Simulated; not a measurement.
Records of electronic-structure calculations.

**Lattice dynamics of HgSe (model cell, started as layered BN type)**

The structure is hexagonal, space group P6_3/mmc (No. 194). Conventional cell: a = 4.584 Å, b = 4.584 Å, c = 6.682 Å, α = 90.00°, β = 90.00°, γ = 120.00°. Hg has 3 Se at 2.65 Å nearest. Nearest to Se lie 3 Hg at 2.65 Å. Farther neighbours and most contacts between anions are not listed.

```xyz
4
Lattice="4.5842 0.0000 0.0000 -2.2921 3.9700 0.0000 0.0000 0.0000 6.6817" Properties=species:S:1:pos:R:3 pbc="T T T"
Hg    0.0000    2.6467    1.6704
Hg    2.2921    1.3233    5.0113
Se    2.2921    1.3233    1.6704
Se    0.0000    2.6467    5.0113
```

| Item | Value |
| --- | --- |
| method | DFT PBE, scalar-relativistic, plane waves, PAW; PAW set soft_1 |
| program | unnamed code |
| settings of one run | cutoff 420 eV, 12×12×6 k-mesh, 3×3×2 q-mesh, Methfessel-Paxton occupations, smearing width 0.2 eV, PAW set soft 1 |
| cost | 5 runs, 15 min in all on 4 threads of Arm Neoverse V2, shared host (the runs of this entry) |
| notes | The structure was built from a prototype and need not be the compound’s stable phase. The program’s warnings: phonon interpolation lacks quadrupole term and vibrations at or below zero. With no gap, or one that is small against the smearing, the frequencies hang on the k mesh and the smearing, most of all near Kohn anomalies. A semilocal functional can close a gap that the real compound would have, so the metallic treatment may be an artefact of the level. Spin-orbit coupling is left out, which can matter for the heavy elements here. The starting cell was built on a prototype and not taken from a measurement, so the phase need not exist. These are harmonic frequencies at zero temperature: anharmonic shifts, linewidths and thermal expansion are left out. |
| space group after relaxation (within 0.01 Å) | P6_3/mmc |
| volume per atom | 30.4 Å³ |
| electronic character | no gap on this mesh |
| highest optical mode at the zone centre (no LO-TO term) | 138 cm⁻¹ |
| lowest optical zone-centre mode | -86.3 cm⁻¹ |
| lowest mode on the q mesh (acoustic modes at Γ apart) | -86.3 cm⁻¹ |
| highest frequency on the path or at a solved wavevector | 194 cm⁻¹ |
| imaginary modes on the 3×3×2 q mesh | yes |

Modes are clearly imaginary (beyond 10i cm⁻¹) at 5 of the 6 irreducible wavevectors, most at Γ (86.3i cm⁻¹), so this structure is not a minimum of the energy. The optical modes at Γ span -86 to 138 cm⁻¹ (negative means imaginary).

[Logs are printed without paths, hosts, clocks, repeated set-up lines and the standing remarks that a program may print on its own settings, such as how far it seeks lower states.]

[Hosts, paths, dates, database ids (printed as entryN), source tags and the programs' standing remarks are cut or masked in the printed files.]
